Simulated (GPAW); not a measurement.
Records of electronic-structure calculations.

### STM contrast on MoSi2N4 monolayer

The cell holds 7 atoms: 4 N, 2 Si and 1 Mo. Cell: a = 2.874 Å, b = 2.874 Å, c = 21.133 Å, α = 90.0°, β = 90.0°, γ = 120.0°. Vacuum lies along c.

```xyz
7
Lattice="2.8740 0.0000 0.0000 -1.4370 2.4890 0.0000 0.0000 0.0000 21.1333" Properties=species:S:1:pos:R:3
N     0.0000    0.0000    7.0000
Si    0.0000    1.6593    7.5425
N     0.0000    1.6593    9.3049
Mo    0.0000    0.0000   10.5667
N     0.0000    1.6593   11.8285
Si    0.0000    1.6593   13.5908
N     0.0000    0.0000   14.1333
```

| Quantity | Value |
| --- | --- |
| method | GPAW, PAW setups; slab in vacuum (and 1 further level or step) |
| program | GPAW 26.7.0 |
| settings of one run | mode pw, cutoff 500 eV, PBE, k mesh (12, 12), fermi-dirac smearing, smearing width 0.05 eV, nbands 200, dipole on, probe 4.8 Å, height 3 Å, vac 7 Å, STM (-1, 1) V |
| cost | 2 runs, 15 min in all on 1 thread of Arm Neoverse V2, shared host (the runs of this entry) |
| notes | The layer’s cell and atoms come from the relaxation; spin-orbit coupling and temperature are left out. |
| work function, upper and lower face (Fermi level placed in the gap by the smearing) | 4.455 and 4.464 eV |
| ionisation energy from the upper face (highest filled level on the mesh) | 5.63 eV |
| electron affinity from the upper face (lowest empty Kohn-Sham level on the mesh) | 3.46 eV |
| dipole along the normal | 3.5e-4 e Å |

With plane waves and PBE the ionisation energy from the upper face is 5.63 eV and the Kohn-Sham electron affinity 3.46 eV. The levels nearest the Fermi level on the mesh lie 2.17 eV apart, so the slab is gapped there: the smearing puts the Fermi level inside the gap, and from either face the ionisation energy is the work function plus 1.2 eV. Both are Kohn-Sham levels on the mesh, and semilocal gaps are too small, so the affinity tends to come out too large and the ionisation energy too small.

[Logs are printed without paths, hosts, clocks, repeated set-up lines and the standing remarks that a program may print on its own settings, such as how far it seeks lower states.]

[Hosts, paths, dates, database ids (printed as entryN), source tags and the programs' standing remarks are cut or masked in the printed files.]
